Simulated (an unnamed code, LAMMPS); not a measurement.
# Glassy 44SiO2-56MgO (mol %) (83 atoms): where an added charge goes, part 2 of 4

Does an extra electron or hole in glassy 44SiO2-56MgO (mol %) (83 atoms) stay spread out, or do the atoms trap it?

unnamed code; Kohn-Sham DFT, PBE, PAW (set soft_1), plane waves.

The cell: 15 Si, 19 Mg and 49 O. The quench rate of 30 K/ps far exceeds what a furnace or splat quench reaches. The network of bonds at the start is that of the classical potential that made the cell. Only the Γ point is sampled, in a cell whose shortest periodic width is 10 Å.

So far. Step 2 (Single point at the start): The r.m.s. force at the start is 1.6 eV/Å. Step 3 (Relaxation): The relaxation converged after 8 steps, 7.60 eV below its start, with a largest force component of 0.046 eV/Å.

## (4) Single point at the relaxed geometry

The electronic structure is read at the final geometry, in a run of its own.

Contents of input.yaml:

```yaml
crystal:
  lattice:
    - [10.10244, 0.0, 0.0]
    - [0.0, 10.10244, 0.0]
    - [0.0, 0.0, 10.10244]
  atoms:
    - { symbol: Si, position: [0.92635, 0.43689, 0.135] }
    - { symbol: Si, position: [0.44745, 0.22621, 0.88535] }
    - { symbol: Si, position: [0.98736, 0.02492, 0.6749] }
    - { symbol: Si, position: [0.65949, 0.80798, 0.12973] }
    - { symbol: Si, position: [0.22167, 0.90827, 0.2501] }
    - { symbol: Si, position: [0.06179, 0.76828, 0.50281] }
    [... 71 atom lines left out ...]
    - { symbol: O, position: [0.16525, 0.68407, 0.59349] }
    - { symbol: O, position: [0.01496, 0.4418, 0.99364] }
    - { symbol: O, position: [0.36232, 0.34996, 0.94599] }
    - { symbol: O, position: [0.81004, 0.10308, 0.06717] }
    - { symbol: O, position: [0.77209, 0.42456, 0.10557] }
    - { symbol: O, position: [0.89453, 0.39582, 0.50671] }
kpoints:
  mp_grid: { grid: [1, 1, 1] }
hamiltonian:
  xc: pbe
  pseudopotentials: { kind: paw, paw: { folder: soft_1 } }
scf:
  occupations: { method: fixed }
output:
  forces: true
  stress: true
  populations: true
  dos:
    method: { smearing: { sigma: 0.08 } }
    de: 0.1
    projected: { site_lists: { Mg: [Mg], O: [O], Si: [Si] } }
  eigenvalues: true
  write_density: true
  write_potential: true
  volumetric_format: npy
  elf: true
```

Started as:

```
$ dft run input.yaml --threads 4 --pin off --max-ram 8192MiB --backend cpu --events-out ev --progress --plain --runs-dir out
```

Numbers of over 12 decimals in the logs are rounded to 6 here.

The log of the run:

```text
[...]
Crystal: 83 atoms, lattice volume = 1031.048 Å³
Basis set: ecut = 420 eV, 20005 PW (Γ), exchange–correlation on 144×144×144 points (8 copies of the dense FFT grid, shifted against one another)
Bands: 355, of which v1, the nominal top of the filled ones, is band 272 counted from 1 (271 counted from 0)
Symmetry: 1 space group operations
[...]
k-points: 1
[...]
SCF iter   1: F=—  HF=-74024.758234 eV  |F-HF|=—  |Δ(HF+E_count)|=         —  Δρ=9.70e-2  dr2=1.08e2  ethr=3.10e-3  ⟨swp⟩=5.0  Hψ=1283  notcnv=0  defer=80
[...]
SCF iter  12: F=-73995.287989 eV  HF=-73995.287989 eV  |F-HF|=6.02e-8  |Δ(HF+E_count)|=   4.73e-7  Δρ=2.01e-6  dr2=4.65e-8  ethr=1.84e-11  ⟨swp⟩=22.0  Hψ=3539  notcnv=0
SCF 1 converged in 12 iterations: F = -73995.287989 eV  dr2 = 4.65e-8
[...]
SCF converged after 12 iterations
Free energy (F): -73995.287989 eV
[...]
Internal energy: -73995.287989 eV  (E = F + TS)
E sigma→0 (E₀):  -73995.287989 eV
Fermi energy:    4.408842 eV
[...]
--- Forces (eV/Å), atoms counted from 1 ---
  atom   1  Si     0.00164482    -0.01292034     0.00136560
  atom   2  Si     0.00437426     0.02260809    -0.01674599
  atom   3  Si     0.01514003     0.01742963     0.00918763
  atom   4  Si     0.03891837    -0.00921972     0.03680235
  atom   5  Si     0.02933332    -0.00088361     0.00204623
  atom   6  Si    -0.00439141    -0.01699532     0.00549981
  atom   7  Si     0.00646889     0.02078673    -0.02201257
  atom   8  Si     0.00482867    -0.00321568     0.04624770
  atom   9  Si     0.00124231    -0.01941549    -0.01560145
  atom  10  Si    -0.02021731    -0.01588618     0.02721372
  atom  11  Si    -0.01937538    -0.00558808     0.02544606
  atom  12  Si     0.00205925    -0.01903449     0.03492962
  atom  13  Si    -0.01954570     0.00494601     0.01753288
  atom  14  Si    -0.00215813    -0.00901303    -0.00082195
[...]
atom  82  O      0.00356279    -0.01159497    -0.01244222
  atom  83  O     -0.01181653    -0.00745459     0.00906278
  max |Σ_I F_I| component: 9.35e-5 eV/Å
--- Stress (GPa, compression-positive) ---
       -1.126385       1.381734       0.214822
        1.381733      -0.191173       0.064455
        0.214821       0.064457      -1.060395
  P = ⅓ Tr σ = -0.7927 GPa (-7.927 kbar)
--- Band table (eV) ---
[...]
--- Löwdin populations: 83 sites ---
  site symbol       q [e]
     0     Si      2.4535
     1     Si      2.4683
     2     Si      2.4964
[...]
82      O      7.4198
  spilling = 0.009986 (of n_electrons = 544.000000)
```

The job ended after 11 s (4 threads of Intel Xeon Platinum 8488C (Sapphire Rapids), shared host; peak memory 1.5 GiB).

The run gave:

| Quantity | Value |
| --- | --- |
| free energy | -73995.2880 eV |
| free energy per atom | -891.5095 eV/atom |
| SCF cycles | 12 |
| pressure | -0.7927 GPa |
| r.m.s. force component | 0.01251 eV/Å |
| longest force | 0.05435 eV/Å |
| Fermi energy | 4.409 eV |
| gap (highest filled to lowest empty level) | 3.537 eV |
| spilling of the projection | 0.009986 |

Löwdin charges by element and coordination (they lack the spilled electrons, 0.065 e an atom on average):

| element | coordination | atoms | mean charge (e) | spread | least | most |
| --- | --- | --- | --- | --- | --- | --- |
| Mg | all | 19 | 1.63 | 0.0156 | 1.59 | 1.65 |
| Mg | 4 | 15 | 1.63 | 0.0089 | 1.62 | 1.65 |
| Mg | 5 | 4 | 1.60 | 0.0085 | 1.59 | 1.61 |
| O | all | 49 | -0.994 | 0.118 | -1.42 | -0.753 |
| O | 2 | 11 | -0.864 | 0.0967 | -1.01 | -0.753 |
| O | 3 | 34 | -1.02 | 0.0727 | -1.08 | -0.837 |
| O | 4 | 4 | -1.15 | 0.154 | -1.42 | -1.05 |
| Si | all | 15 | 1.55 | 0.0309 | 1.50 | 1.61 |

Density of states as counts of states in windows of 1 eV (from the Fermi level), total and the larger projections:

| from (eV) | to (eV) | total | O p | Si p |
| --- | --- | --- | --- | --- |
| -14 | -10 | 0.0 | 0.0 | 0.0 |
| -10 | -9 | 1.1 | 0.7 | 0.1 |
| -9 | -8 | 6.9 | 4.4 | 0.5 |
| -8 | -7 | 8.1 | 5.5 | 0.7 |
| -7 | -6 | 9.9 | 6.9 | 0.9 |
| -6 | -5 | 22.0 | 16.5 | 2.2 |
| -5 | -4 | 43.5 | 34.7 | 4.7 |
| -4 | -3 | 47.0 | 40.8 | 2.6 |
| -3 | -2 | 54.4 | 50.7 | 1.2 |
| -2 | -1 | 63.8 | 61.2 | 0.9 |
| -1 | 0 | 36.6 | 35.5 | 0.3 |
| 0 | 1 | 0.7 | 0.7 | 0.0 |
| 1 | 3 | 0.0 | 0.0 | 0.0 |
| 3 | 4 | 2.0 | 0.0 | 0.0 |
| 4 | 5 | 0.0 | 0.0 | 0.0 |

The curve was stored every 0.10 eV, coarse against its broadening of 0.08 eV, so these counts are rough.

With fixed occupations the program's Fermi level is the highest filled level; weight inside the gap is the broadening of levels at its edges.

Between -26 and -14 eV lie 98 more states.

The stored curve holds about 392 of the 544 electrons; the rest, give or take the few that broadening carries across the Fermi level, lie in deeper levels below its range.

The levels nearest the highest filled one (over half full), pooled over k-points and spins:

| level less the highest filled one (eV) | occupation |
| --- | --- |
| -0.372 | 2 |
| -0.349 | 2 |
| -0.199 | 2 |
| -0.154 | 2 |
| -0.0237 | 2 |
| 0 | 2 |
| 3.54 | 0 |
| 5.49 | 0 |
| 5.55 | 0 |
| 5.66 | 0 |
| 5.76 | 0 |
| 5.85 | 0 |

Electrostatic potential energy in the ac plane at fractional y = 0.037, with atoms of Si and Mg and O within 0.2 Å of it. With pseudopotentials it is smooth inside the atoms' cores, unlike the true potential.

Ten even steps from '_' (-33 eV) to '@' (11 eV), each cell a mean:
```
@@@@%%%%**==++##%%%%==::**@@@@@@@@@@@@@@%%%%%%@@@@@@@@@@
@@@@%%**..____==%%%%**==##%%@@@@@@@@@@%%##**##%%@@@@@@@@
@@@@%%++______::##%%@@%%%%%%%%@@@@@@@@##++--==##%%%%%%@@
@@@@%%##::__..++%%%%@@@@%%%%@@@@@@@@@@%%**==++%%##====##
%%@@@@%%##**##%%%%@@@@@@@@@@@@@@@@@@%%%%%%##%%%%##--::**
++##%%**==**@@@@@@@@@@@@@@@@@@@@@@@@@@@@@@@@@@@@%%##++++
..--==____..%%@@@@@@@@@@@@@@@@@@@@@@@@@@@@@@@@@@%%**::..
==..--____..%%@@@@@@@@@@@@@@@@@@@@@@@@@@@@@@@@@@%%++..++
..::****==**%%%%@@@@@@%%%%@@@@@@@@@@@@@@@@@@@@@@@@**::..
==**%%%%%%**==++##%%**....++@@@@@@@@@@@@@@@@@@@@@@%%**==
%%%%%%%%**______==##==____::%%@@@@@@@@@@@@@@@@@@@@@@@@%%
@@@@@@%%++______--####::::**@@@@@@@@@@@@@@@@@@@@@@@@@@@@
@@@@@@%%##--..::**%%@@%%%%@@@@@@@@@@@@@@@@@@@@%%%%@@@@@@
@@@@@@@@%%######%%@@@@@@@@@@@@@@@@@@@@@@@@@@%%%%%%%%@@@@
@@@@@@@@@@@@%%%%@@@@@@@@@@@@@@@@@@@@@@@@@@@@%%%%%%@@@@@@
@@@@@@@@@@@@@@@@@@@@@@@@@@@@@@@@@@@@@@@@@@@@%%##%%@@@@@@
@@@@@@@@@@@@@@@@@@%%##%%@@@@@@@@@@@@%%%%%%%%%%%%@@@@@@@@
@@@@@@@@@@@@@@@@@@%%##%%@@@@@@@@@@@@##**++**##@@@@@@@@@@
@@@@@@##++**%%@@@@%%%%%%%%%%@@@@@@%%**::..::**%%@@@@@@@@
%%@@##..__..##@@%%%%######%%@@@@@@%%**--..--**%%@@@@@@%%
%%%%##..__..%%@@@@%%######%%@@@@@@@@%%******%%@@@@@@@@%%
%%%%%%##++##@@@@@@@@%%%%%%@@@@@@@@@@@@%%%%%%####@@@@@@%%
%%%%@@@@@@@@@@@@@@@@@@@@@@@@@@@@@@@@@@@@@@@@**##@@@@@@%%
@@@@@@@@%%%%%%@@@@@@%%##%%@@@@@@@@@@@@@@@@@@@@@@@@@@@@@@
```
Columns run along a (10.1 Å; values clipped at the 3rd and 97th percentile), rows up along c (10.1 Å). Atoms in or near the plane, at fractional coordinates: Si at (0.99, 0.67), Mg at (0.19, 0.89), Mg at (0.23, 0.52), O at (0.15, 0.70), O at (0.15, 0.16), O at (0.42, 0.56).

Valence density in the ac plane at fractional y = 0.037, with atoms of Si and Mg and O within 0.2 Å of it. It is the smooth field of the valence electrons, not physical close to the nuclei.

Values in e/Å³, 13 rows by 16 columns, each cell a mean:
```
 0  0  1  3  0  1  2  1  0  0  0  0  0  0  0  0
 0  0  5 13  1  0  0  0  0  0  0  0  0  0  1  1
 0  0  1  0  0  0  0  0  0  0  1  0  0  0  2  2
 0  2  5  2  0  0  0  0  0  0  0  0  0  0  0  0
 0  1  3  1  0  0  1  1  0  0  0  0  0  0  0  0
 0  0  0  6  3  1  4  3  0  0  0  0  0  0  0  0
 0  0  0  9  5  0  1  1  0  0  0  0  0  0  0  0
 0  0  0  0  0  0  0  0  0  0  0  0  0  0  0  0
 0  0  0  0  0  0  0  0  0  0  0  0  0  1  0  0
 0  0  0  0  0  1  1  0  0  0  0  0  0  0  0  0
 0  1  4  2  0  0  0  0  0  0  0  0  0  0  0  0
 0  1  3  1  0  0  0  0  0  0  0  0  1  1  0  0
 0  0  0  0  0  0  1  0  0  0  0  0  1  1  0  0
```
Columns run along a (10.1 Å), rows up along c (10.1 Å). Atoms in or near the plane, at fractional coordinates: Si at (0.99, 0.67), Mg at (0.19, 0.89), Mg at (0.23, 0.52), O at (0.15, 0.70), O at (0.15, 0.16), O at (0.42, 0.56).

Between filled and empty levels lie 3.54 eV (at Γ alone); a semilocal functional tends to put such gaps too low. In a disordered cell it changes from sample to sample, and tail or defect levels can set it. Mean Löwdin charges: Mg +1.63, O -0.99, Si +1.55 e (they miss 1.00 % of the electrons, so they add up to more than the cell's charge).

## (5) An extra electron, atoms held

The electron count changes by one with the atoms held: a vertical process, on a uniform background, with spin and a narrow Fermi–Dirac smearing. Its energy against the neutral cell hangs on the program's zero of potential.

Contents of input.yaml:

```yaml
crystal:
  lattice:
    - [10.10244, 0.0, 0.0]
    - [0.0, 10.10244, 0.0]
    - [0.0, 0.0, 10.10244]
  atoms:
    [... the 83 atom lines of step 4 ...]
total_charge: -1
kpoints:
  mp_grid: { grid: [1, 1, 1] }
hamiltonian:
  xc: pbe
  pseudopotentials: { kind: paw, paw: { folder: soft_1 } }
scf:
  occupations: { method: fermi_dirac, width: 0.01 }
  lower_state_search: "off"
output:
  forces: true
  stress: true
  populations: intrinsic
  dos:
    method: { smearing: { sigma: 0.08 } }
    de: 0.1
    projected: { site_lists: { Mg: [Mg], O: [O], Si: [Si] } }
  eigenvalues: true
  write_density: true
  write_potential: true
  volumetric_format: npy
magnetization:
  spin_polarized: true
  initial_magnetization: 1
```

The log of the run:

```text
[...]
Crystal: 83 atoms, lattice volume = 1031.048 Å³
Basis set: ecut = 420 eV, 20005 PW (Γ), exchange–correlation on 144×144×144 points (8 copies of the dense FFT grid, shifted against one another)
Bands: 356, of which v1, the nominal top of the filled ones, is band 273 counted from 1 (272 counted from 0)
Symmetry: 1 space group operations
[...]
k-points: 1
[...]
Starting moments: Σ|m| = 1 μB on 83 of 83 sites
[...]
SCF iter   1: F=—  HF=-74014.454221 eV  |F-HF|=—  |Δ(HF+E_count)|=         —  Δρ=4.71e-2 (↑4.57e-2 ↓4.71e-2)  dr2=1.01e2  dr2_m=1.01e-2  M=1.000 μB ∫|m|=1.003 μB  β_m=1.00  ethr=3.10e-3  ⟨swp⟩=6.0  Hψ=3068  notcnv=0  defer=32
[...]
spin=Collinear: Resta preconditioning applied to the charge; magnetization (m = ρ↑ − ρ↓) channel mixes plain (no charge-response kernel on spin).
SCF iter   2: F=—  HF=-73995.722951 eV  |F-HF|=—  |Δ(HF+E_count)|=         —  Δρ=2.71e-2 (↑2.69e-2 ↓2.71e-2)  dr2=3.62e1  dr2_m=5.99e-4  M=0.925 μB ∫|m|=0.960 μB  β_m=0.30  ethr=3.10e-3  ⟨swp⟩=2.0  Hψ=1203  notcnv=0  defer=155
[...]
SCF iter   8: F=—  HF=-73987.380584 eV  |F-HF|=—  |Δ(HF+E_count)|=   3.62e-3  Δρ=2.60e-4 (↑2.60e-4 ↓2.54e-4)  dr2=1.57e-3  dr2_m=1.30e-4  M=0.867 μB ∫|m|=0.898 μB  β_m=0.30  ethr=1.05e-6  ⟨swp⟩=2.0  Hψ=1116  notcnv=0  defer=154
[...]
spin-set hold released at iteration 8 (site moments contracting): the magnetisation degrees of freedom join the quasi-Newton model from the next iteration; the mixer history was flushed
SCF iter   9: F=—  HF=-73987.381503 eV  |F-HF|=—  |Δ(HF+E_count)|=   9.19e-4  Δρ=1.92e-4 (↑1.92e-4 ↓1.89e-4)  dr2=9.69e-4  dr2_m=7.17e-5  M=0.874 μB ∫|m|=0.905 μB  β_m=0.65  ethr=2.88e-7  ⟨swp⟩=2.0  Hψ=563  notcnv=0  defer=154
[...]
SCF iter  16: F=-73987.385523 eV  HF=-73987.385523 eV  |F-HF|=3.96e-9  |Δ(HF+E_count)|=   2.84e-8  Δρ=4.94e-7 (↑4.94e-7 ↓4.87e-7)  dr2=7.57e-9  dr2_m=9.56e-11  M=0.894 μB ∫|m|=0.927 μB  ethr=2.38e-12  ⟨swp⟩=6.0  Hψ=3890  notcnv=0
SCF 1 converged in 16 iterations: F = -73987.385523 eV  dr2 = 7.57e-9
[...]
SCF converged after 16 iterations
Magnetization: 0.8939 μB (272.9470 up, 272.0530 down)
Absolute magnetization: 0.9295 μB (∫|ρ↑−ρ↓|, with the PAW one-centre terms)
[...]
Per-site moments (μB) at R_I (Å): [(0.000762035, 0.656449), (0.00101528, 0.664663), (0.000871198, 0.662493), (0.00161463, 0.663665), (0.00186127, 0.671544), [...]
Free energy (F): -73987.385523 eV
[...]
Internal energy: -73987.381376 eV  (E = F + TS)
E sigma→0 (E₀):  -73987.383450 eV
Entropy (-TS):   -0.004147 eV (-0.050 meV/atom)
Fermi energy:    7.891481 eV
[...]
--- Forces (eV/Å), atoms counted from 1 ---
  atom   1  Si     0.06271382     0.01766186     0.00108766
  atom   2  Si    -0.02048406    -0.03692227     0.06191859
  atom   3  Si     0.02274153    -0.02814253     0.06026007
  atom   4  Si     0.02042886     0.09272162    -0.07765585
  atom   5  Si    -0.00073402     0.01867970    -0.02161240
  atom   6  Si     0.06093149    -0.05289307    -0.00987840
  atom   7  Si     0.04787481     0.03780817    -0.01561130
  atom   8  Si     0.00749118     0.02812248     0.05557994
  atom   9  Si    -0.01519048     0.02141984    -0.02172003
  atom  10  Si    -0.01246792    -0.08816170     0.06023888
  atom  11  Si    -0.06756535    -0.00014584     0.03342015
  atom  12  Si     0.05647370     0.02498154     0.00980425
  atom  13  Si    -0.07515584    -0.00591716    -0.02817296
  atom  14  Si     0.00389649     0.03281214    -0.05456492
[...]
atom  82  O     -0.03635424    -0.01506180    -0.00593557
  atom  83  O     -0.01225652    -0.02630095     0.00450082
  max |Σ_I F_I| component: 1.12e-5 eV/Å
--- Stress (GPa, compression-positive) ---
       -0.762600       1.352845       0.219306
        1.352845       0.074943       0.023224
        0.219306       0.023225      -0.730400
  P = ⅓ Tr σ = -0.4727 GPa (-4.727 kbar)
--- Band table (eV) ---
[...]
--- intrinsic populations: 83 sites ---
  site symbol       q [e]    m [muB]
     0     Si      2.4845     0.0070
     1     Si      2.4967     0.0060
     2     Si      2.5230     0.0051
[...]
82      O      7.5596     0.0055
  spilling = 0.000000 (of n_electrons = 545.000000)
```

Run time: 27 s. Hardware: 4 threads; peak memory 2.2 GiB.

An extra electron, atoms held: the energy stands 7.90 eV above that of the reference, with a moment of 0.89 μB.

The levels nearest the highest filled one (over half full), pooled over k-points and spins:

| level less the highest filled one (eV) | occupation |
| --- | --- |
| -3.51 | 1 |
| -3.51 | 1 |
| -3.51 | 1 |
| 0 | 0.947 |
| 0.0576 | 0.053 |
| 1.95 | 0 |
| 2.00 | 0 |
| 2.01 | 0 |

Spin density in the ac plane at fractional y = 0.037, with atoms of Si and Mg and O within 0.2 Å of it.

Ten even steps from '0' (-0.35 × 1e-3 e/Å³) to '9' (6.00 × 1e-3 e/Å³), each cell a mean:
```
2344432210231023344432111112
2333211110010123333333211111
1232121222111233222222110000
0122111333333432100111100000
0110001334444431000011210010
1101100223334321000012210000
1005940122222321100112221111
1004730111111222111112222111
1100000111000012111111111100
1211000110034101111111111001
1222111110168201111111111001
1222111110012001211111111111
2222211221000112222112222222
2222223322111223332221112222
2222233321111233333221001222
2222333210001223322210000122
2222333210000122222210000122
2211112200000111110111001122
2100000110001221100001111222
2103520122222322111111111222
2102420123333333223210001123
3210000122233333344310000123
3321112221111233444310000123
3333333210010123444321000123
```
Columns run along a (10.1 Å), rows up along c (10.1 Å). Atoms in or near the plane, at fractional coordinates: Si at (0.99, 0.67), Mg at (0.19, 0.89), Mg at (0.23, 0.52), O at (0.15, 0.70), O at (0.15, 0.16), O at (0.42, 0.56).

## (6) An extra electron, atoms relaxed

The atoms now respond to the charge; the energy gained comes from screening by the atoms, from trapping if the charge localises, and from any strain left in the reference.

input.yaml, the sections that differ from step 5:

```yaml
output:
  forces: true
relax:
  f_tol: 0.05
  max_steps: 90
# crystal, total_charge, kpoints, hamiltonian, scf, magnetization: as in step 5
```

The log of the run:

```text
[...]
Crystal: 83 atoms, lattice volume = 1031.048 Å³
Basis set: ecut = 420 eV, 20005 PW (Γ), exchange–correlation on 144×144×144 points (8 copies of the dense FFT grid, shifted against one another)
Bands: 356, of which v1, the nominal top of the filled ones, is band 273 counted from 1 (272 counted from 0)
Symmetry: 1 space group operations
[...]
k-points: 1
[...]
Starting moments: Σ|m| = 1 μB on 83 of 83 sites
[...]
SCF iter   1: F=—  HF=-74014.454221 eV  |F-HF|=—  |Δ(HF+E_count)|=         —  Δρ=4.71e-2 (↑4.57e-2 ↓4.71e-2)  dr2=1.01e2  dr2_m=1.01e-2  M=1.000 μB ∫|m|=1.003 μB  β_m=1.00  ethr=3.10e-3  ⟨swp⟩=6.0  Hψ=3068  notcnv=0  defer=32
[...]
SCF iter   2: F=—  HF=-73995.722952 eV  |F-HF|=—  |Δ(HF+E_count)|=         —  Δρ=2.71e-2 (↑2.69e-2 ↓2.71e-2)  dr2=3.62e1  dr2_m=5.99e-4  M=0.925 μB ∫|m|=0.960 μB  β_m=0.30  ethr=3.10e-3  ⟨swp⟩=2.0  Hψ=1203  notcnv=0  defer=155
[...]
SCF iter   8: F=—  HF=-73987.382610 eV  |F-HF|=—  |Δ(HF+E_count)|=   5.64e-3  Δρ=2.60e-4 (↑2.60e-4 ↓2.54e-4)  dr2=1.57e-3  dr2_m=1.30e-4  M=0.867 μB ∫|m|=0.898 μB  β_m=0.30  ethr=1.05e-6  ⟨swp⟩=2.0  Hψ=1270  notcnv=0  defer=154
[...]
SCF iter  12: F=-73987.385522 eV  HF=-73987.385520 eV  |F-HF|=2.30e-6  |Δ(HF+E_count)|=   1.01e-5  Δρ=8.73e-6 (↑8.73e-6 ↓7.12e-6)  dr2=2.69e-6  dr2_m=1.07e-7  M=0.896 μB ∫|m|=0.930 μB  ethr=4.96e-9  ⟨swp⟩=2.0  Hψ=1743  notcnv=0
SCF 1 converged in 12 iterations: F = -73987.385522 eV  dr2 = 2.69e-6
[...]
relax step   1: F+E_penalty+E_count = -73987.38552185 eV  Δ(F+E_penalty+E_count) = +0.000e0 eV  max|allowed force component| = 9.262e-2 eV/Å  Δτ_max = 0.0000 Å  (12 SCF iters, dr2 threshold 6.25e-5 eV, accepted)
[...]
relax step   2: F+E_penalty+E_count = -73987.39086458 eV  Δ(F+E_penalty+E_count) = -5.343e-3 eV  max|allowed force component| = 6.134e-2 eV/Å  Δτ_max = 0.0071 Å  (7 SCF iters, accepted)
[...]
relax step   3: F+E_penalty+E_count = -73987.39384476 eV  Δ(F+E_penalty+E_count) = -2.980e-3 eV  max|allowed force component| = 2.017e-2 eV/Å  Δτ_max = 0.0117 Å  (7 SCF iters, accepted)
SCF converged after 7 iterations
Magnetization: 0.9015 μB (272.9508 up, 272.0492 down)
Absolute magnetization: 0.9380 μB (∫|ρ↑−ρ↓|, with the PAW one-centre terms)
[...]
Per-site moments (μB) at R_I (Å): [(0.000764558, 0.656873), (0.00102326, 0.665336), (0.000866099, 0.662779), (0.00169639, 0.664397), (0.00192569, 0.672051), [...]
Free energy (F): -73987.393845 eV
[...]
Internal energy: -73987.389919 eV  (E = F + TS)
E sigma→0 (E₀):  -73987.391882 eV
Entropy (-TS):   -0.003926 eV (-0.047 meV/atom)
Fermi energy:    7.877268 eV
[...]
Σ components = -73987.393845   (vs F -73987.393845, Δ=0.00e0)
--- Forces (eV/Å), atoms counted from 1 ---
  atom   1  Si    -0.00168130    -0.00546016    -0.00600280
  atom   2  Si     0.00199252     0.01108778    -0.00638784
  atom   3  Si    -0.00694297     0.01075163    -0.00189226
  atom   4  Si    -0.00006535     0.00443095     0.00447976
[...]
atom  83  O     -0.00005739     0.00624170    -0.00248133
  max |Σ_I F_I| component: 1.30e-4 eV/Å
--- Relaxed structure (3 steps of the walk, 3 accepted, 0 SCFs on fresh bases) ---
  F+E_penalty+E_count = -73987.39384476 eV   max|allowed force component| = 2.017e-2 eV/Å
  atoms:
    - { symbol: Si, position: [0.926024, 0.436518, 0.135588] }
    - { symbol: Si, position: [0.447098, 0.226710, 0.885648] }
    - { symbol: Si, position: [0.986956, 0.025122, 0.674911] }
    - { symbol: Si, position: [0.659774, 0.808471, 0.128923] }
[...]
- { symbol: O, position: [0.894490, 0.395789, 0.506972] }
```

Run time: 36 s. Hardware: 4 threads; peak memory 2.1 GiB; 2.2 min of CPU time.

The relaxation converged after 3 steps, 0.00832 eV below its start, with a largest force component of 0.020 eV/Å.

An extra electron, atoms relaxed: the energy stands 7.89 eV above that of the reference, with a moment of 0.90 μB.

(Part 2 of 4 ends here.)

[Logs are printed without paths, hosts, clocks, repeated set-up lines and the standing remarks that a program may print on its own settings, such as how far it seeks lower states.]

[Hosts, paths, dates, database ids (printed as entryN), source tags and the programs' standing remarks are cut or masked in the printed files.]
